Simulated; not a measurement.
# From PBEsol to G0W0: CF/CF (chair multilayer), part 2 of 2

How far does one-shot GW move the PBEsol gap of CF/CF (chair multilayer)?

PBEsol, then G0W0 on it, plane waves, PAW. Known limits of the many-body steps: finite bands, screening cutoff and k mesh; no spin-orbit coupling in G0W0; screening cutoff under 40 eV in some runs.

So far. Step 2 (Relaxation): The program's warnings for this run: xc potential rough in thin density. Step 3 (Bands along the symmetry lines): Over mesh and path the gap is 2.954 eV, direct, at k = Γ. The program's warnings for this run: xc potential rough in thin density.

**4. The quasiparticle correction**

G0W0 replaces the xc potential by a self-energy built once from the orbitals of the start. Levels are corrected in the window of bands that the input names, at points of the mesh.

This step: G0W0 on PBEsol, plane waves, PAW; PAW set soft_1.

input.yaml

```yaml
crystal:
  lattice:
    - [2.5775015896, 0.0, 0.0]
    - [-1.2887507948, 2.2321818549, 0.0]
    - [0.0, 0.0, 41.4]
  atoms:
    - { symbol: C, position: [0.3333333333, 0.6666666667, 0.4351257723] }
    - { symbol: C, position: [0.6666666667, 0.3333333333, 0.4232115831] }
    - { symbol: F, position: [0.3333333333, 0.6666666667, 0.4680534091] }
    - { symbol: F, position: [0.6666666667, 0.3333333333, 0.3902764322] }
    - { symbol: C, position: [0.3333333333, 0.6666666667, 0.5767884169] }
    - { symbol: C, position: [0.6666666667, 0.3333333333, 0.5648742277] }
    - { symbol: F, position: [0.3333333333, 0.6666666667, 0.6097235678] }
    - { symbol: F, position: [0.6666666667, 0.3333333333, 0.5319465909] }
  periodic: [true, true, false]
kpoints:
  mp_grid: { grid: [6, 6, 1] }
hamiltonian:
  xc: pbesol
  pseudopotentials: { kind: paw, paw: { folder: soft_1 }, xc_functional: pbe }
scf:
  occupations: { method: fixed }
  convergence: { dr2_threshold: 1.0e-10 }
gw:
  n_empty_bands: 191
  ecut_chi: 50.0
  qp_bands: [v2, c2]
  qp_kpoints: band_edges
  screening: { model: contour_deformation }
```

The run is started by

```bash
> dft run input.yaml --threads 8 --pin off --max-ram 17510MiB --backend cpu --events-out ev --progress --plain --runs-dir out
```

Numbers of over 12 decimals in the logs are rounded to 6 here.

Log:

```text
[...]
Crystal: 8 atoms, lattice volume = 238.193 Å³
Basis set: ecut = 420 eV, 4765 PW (Γ)
Bands: 30, of which v1, the nominal top of the filled ones, is band 22 counted from 1 (21 counted from 0)
Symmetry: 12 space group operations
[...]
k-points: 7 of 36
[...]
SCF iter   1: F=—  HF=-4186.005816 eV  |F-HF|=—  |Δ(HF+E_count)|=         —  Δρ=6.63e-2  dr2=4.54e0  ethr=3.10e-3  ⟨swp⟩=6.4  Hψ=1165  notcnv=0  defer=40
[...]
SCF iter  11: F=-4184.542857 eV  HF=-4184.542857 eV  |F-HF|=1.74e-10  |Δ(HF+E_count)|=  9.11e-10  Δρ=1.86e-7  dr2=3.28e-11  ethr=1.00e-12  ⟨swp⟩=17.6  Hψ=1561  notcnv=0
SCF 1 converged in 11 iterations: F = -4184.542857 eV  dr2 = 3.28e-11
[...]
G₀W₀ screening: q 1/7
[... further progress lines ...]
SCF converged after 11 iterations
Free energy (F): -4184.542857 eV
[...]
Internal energy: -4184.542857 eV  (E = F + TS)
E sigma→0 (E₀):  -4184.542857 eV
Fermi energy:    -7.568480 eV
[...]
--- Band table (eV; the first three rows and the last of 7) ---
  k-point 0: bands = [... 18 lower, -7.5757, -7.5757, -7.5685, -7.5685, -4.6156, -4.3298, -0.1815, -0.1725, ... 4 higher]
  k-point 1: bands = [... 18 lower, -9.0614, -9.0467, -8.1339, -8.1201, -3.5105, -3.2674, 0.0088 (0.0088°), 0.0925 (0.0925°), ... 4 higher]
  k-point 2: bands = [... 18 lower, -11.0626, -11.0181, -8.8268, -8.8020, -2.5277, -2.4491, 0.6458, 0.7837, ... 4 higher]
  k-point 6: bands = [... 18 lower, -11.3439, -11.3439, -10.7652, -10.6857, 1.3848, 1.3848, 1.4458, 1.4458, ... 4 higher]
  ° read free of the cell's end (the report's vacuum.weakly_bound_levels)
  °? not known for the slab's own: over its row's bound_up_to_ev there, or no deeper under its free states than its continued_xc_part_ev in size
--- G₀W₀: contour deformation, 6 samples at zero and on the imaginary axis and 2 off it, 36 q-points, 191 empty bands' worth ---
  eigenvalues of the whole cell's RPA ε∞ on this k-mesh (on a slab, of 1 + 4πα/V) = 1.1628, 1.6213, 1.6213; static W/v taken at q = 0 is 0.692374
  gw.qp_kpoints: band_edges: 4 of 7 stored k-points solved, in 1 pass; an edge of the gap read off the rows below is read off those points alone
    valence top: of the k-points left out ik 4 came nearest to being solved in a further pass, in band 22 (counted from 1, as in the quasiparticle table): it holds the edge there only if its correction is more favourable than any solved in that band by at least 1.580 eV; those differ by 0.686 eV
    conduction bottom: of the k-points left out ik 4 came nearest to being solved in a further pass, in band 23 (counted from 1, as in the quasiparticle table): it holds the edge there only if its correction is more favourable than any solved in that band by at least 2.569 eV; those differ by 0.154 eV
    ik  band        ε_KS         Σx   Σc(E_QP)       V_xc       Z   E_QP_lin       E_QP  E_QP is
     0    21     -7.5685   -25.6115     3.3448   -21.0441  0.8340    -8.8042    -8.7911  root
     0    22     -7.5685   -25.6115     3.3448   -21.0441  0.8340    -8.8042    -8.7911  root
     0    23     -4.6156   -11.0778    -3.5490   -16.7521  0.8525    -2.4453    -2.4903  root
     0    24     -4.3298   -11.5536    -3.5868   -17.3767  0.8493    -2.0382    -2.0936  root
     1    21     -8.1339   -26.8737     3.7560   -21.6362  0.8296    -9.6370    -9.6154  root
     1    22     -8.1201   -26.9260     3.7624   -21.6814  0.8296    -9.6239    -9.6022  root
     1    23     -3.5105   -11.4751    -3.6670   -17.4004  0.8476    -1.1940    -1.2522  root
     1    24     -3.2674   -11.7890    -3.7216   -17.8642  0.8449    -0.8430    -0.9139  root
     2    21     -8.8268   -28.5006     4.3195   -22.3759  0.8237   -10.6693   -10.6320  root
     2    22     -8.8020   -28.5761     4.3270   -22.4441  0.8238   -10.6441   -10.6069  root
     2    23     -2.5277   -10.3591    -3.9125   -16.5509  0.8449    -0.1863    -0.2485  root
     2    24     -2.4491   -10.3977    -3.9303   -16.6259  0.8442    -0.0863    -0.1513  root
     3    21     -9.0786   -28.9931     4.5085   -22.5745  0.8216   -11.0326   -10.9887  root
     3    22     -9.0494   -29.0756     4.5157   -22.6514  0.8217   -11.0017   -10.9580  root
     3    23     -2.2388    -8.8781    -4.0515   -15.1037  0.8468    -0.0109    -0.0647  root
     3    24     -2.2122    -8.8926    -4.0555   -15.1255  0.8466     0.0197    -0.0348  root
```

Wall time 16 s (8 threads of Arm Neoverse V1, shared host); peak memory 1.4 GiB; 1.9 min of CPU time.

Numbers from this step:

```yaml
bands_summed: 213
plane_waves_in_the_screening_matrix: 233
q_points_in_the_mesh: 36
g0w0_gap_over_the_corrected_points: 6.301 eV
k_of_the_valence_top: 0, 0, 0
k_of_the_conduction_bottom: 0, 0, 0
starting_gap_on_the_mesh: 2.953 eV
z_at_the_valence_top: 0.8340
z_at_the_conduction_bottom: 0.8525
least_direct_g0w0_gap_over_the_corrected_points: 6.301 eV
```

Over 4 of 7 irreducible mesh points the G0W0 gap is 6.301 eV, direct, at k = Γ. The PBEsol gap of this run on the mesh is 2.953 eV. The two states that bound the G0W0 gap lie that far apart at the start, so the correction of the gap is 6.301 − 2.953 = +3.348 eV. The start of this run differs from the step before in mesh (9×9×1 and 6×6×1).

Labels follow the order of the start: v1 is the top filled band, c1 the lowest empty one; levels that stay degenerate share a row, the window can cut a multiplet, doubted levels are not marked in this list, bands outside the window were not corrected, and the list may be a part of the corrected levels. Levels before and after the correction, in eV, zero at the valence-band top of each column:

|  | conduction bottom | valence top |
| --- | --- | --- |
| Kohn-Sham | 2.95 | 0.00 |
| G0W0 | 6.30 | 0.00 |

```
             level  occupation  energy (eV)
Kohn-Sham  Γ v2-v1           2        0.000
Kohn-Sham     Γ c1           0        2.953
Kohn-Sham     Γ c2           0        3.239
     G0W0  Γ v2-v1           2        0.000
     G0W0     Γ c1           0        6.301
     G0W0     Γ c2           0        6.697
```

The parts of the quasiparticle energy for the two states that bound the G0W0 gap, in eV on the run's own scale (QP = start + Σx + Σc − Vxc, with Σc at the quasiparticle energy):

| edge | k | band | start | Σx | Σc | Vxc | Z | QP |
| --- | --- | --- | --- | --- | --- | --- | --- | --- |
| valence top | Γ | 21 | −7.569 | −25.611 | 3.345 | −21.044 | 0.834 | −8.791 |
| conduction bottom | Γ | 23 | −4.616 | −11.078 | −3.549 | −16.752 | 0.853 | −2.490 |

**5. The runs together**

Each gap is the least one over the points named; times are wall times on shared hosts, not benchmarks. A G0W0 time includes the run's own self-consistent start. Rows marked * are further runs, not shown as steps, whose inputs differ from the G0W0 step on the same start in the columns given; solver thresholds can differ too.

```
       level   mesh       files, cutoff  bands summed, screening                          points  gap (eV)  valence top  conduction bottom  least direct gap (eV)   time
      PBEsol  9×9×1  soft_1 PAW, 420 eV                        -                   mesh and path     2.954            Γ                  Γ                  2.954  2.1 s
G0W0@PBEsol*  6×6×1  soft_1 PAW, 420 eV               102, 28 eV  4 of 7 irreducible mesh points     6.683            Γ                  Γ                  6.683  7.3 s
 G0W0@PBEsol  6×6×1  soft_1 PAW, 420 eV               213, 50 eV  4 of 7 irreducible mesh points     6.301            Γ                  Γ                  6.301   16 s
```

**6. Results**

| Quantity | Value |
| --- | --- |
| PBEsol gap over mesh and path | 2.954 eV, direct, at k = Γ |
| G0W0@PBEsol gap over 4 of 7 irreducible mesh points | 6.301 eV, direct, at k = Γ |
| GW settings | 6×6×1 mesh, 191 empty bands, screening to 50 eV, PAW set soft_1 files |
| known limits | finite bands, screening cutoff and k mesh; no spin-orbit coupling in G0W0; screening cutoff under 40 eV in some runs |

**Reading.** Over 4 of 7 irreducible mesh points the G0W0 gap is 6.301 eV, direct, at k = Γ. The PBEsol gap of this run on the mesh is 2.953 eV. The two states that bound the G0W0 gap lie that far apart at the start, so the correction of the gap is 6.301 − 2.953 = +3.348 eV. The valence state moves by −8.791 − (−7.569) = −1.222 eV and the conduction state by −2.490 − (−4.616) = +2.126 eV, on the run's own scale; with 102 bands the edge states move by −1.372 and +2.359 eV, so the split between the edges depends on the bands and cutoff. Both edges that PBEsol shows over mesh and path lie at k points where levels were corrected. Levels at other points were not corrected, so a lower G0W0 gap elsewhere in the zone is not ruled out. From 102 bands and 28 eV to 213 bands and 50 eV the gap moves by 6.301 − 6.683 = −0.382 eV; bands and screening cutoff rise together, so their parts are not told apart. Two runs can't test a law of convergence, so the limit is not known. The G0W0 runs are scalar-relativistic. No pair of G0W0 runs that differ in the mesh alone is shown (6×6×1 is a supercell whose nearest images lie 15 Å apart), so the error from the mesh is not known here. G0W0 is shown with one set of atomic data (soft_1 PAW), so the error from the files is not known here. A screening cutoff under 40 eV is crude: G0W0@PBEsol with 102 bands at 28 eV.

[Paths, hosts, dates, memory and timing lines, banners, echoed tables and standing remarks are left out of the program output.]

[Logs are printed without paths, hosts, clocks, repeated set-up lines and the standing remarks that a program may print on its own settings, such as how far it seeks lower states.]

[Runs of the session that timed out or met a known fault of the program may be left out.]

[Cells called generated may have been cut or substituted from an entry of the Crystallography Open Database or the Materials Project.]

[Hosts, paths, dates, database ids (printed as entryN), source tags and the programs' standing remarks are cut or masked in the printed files.]
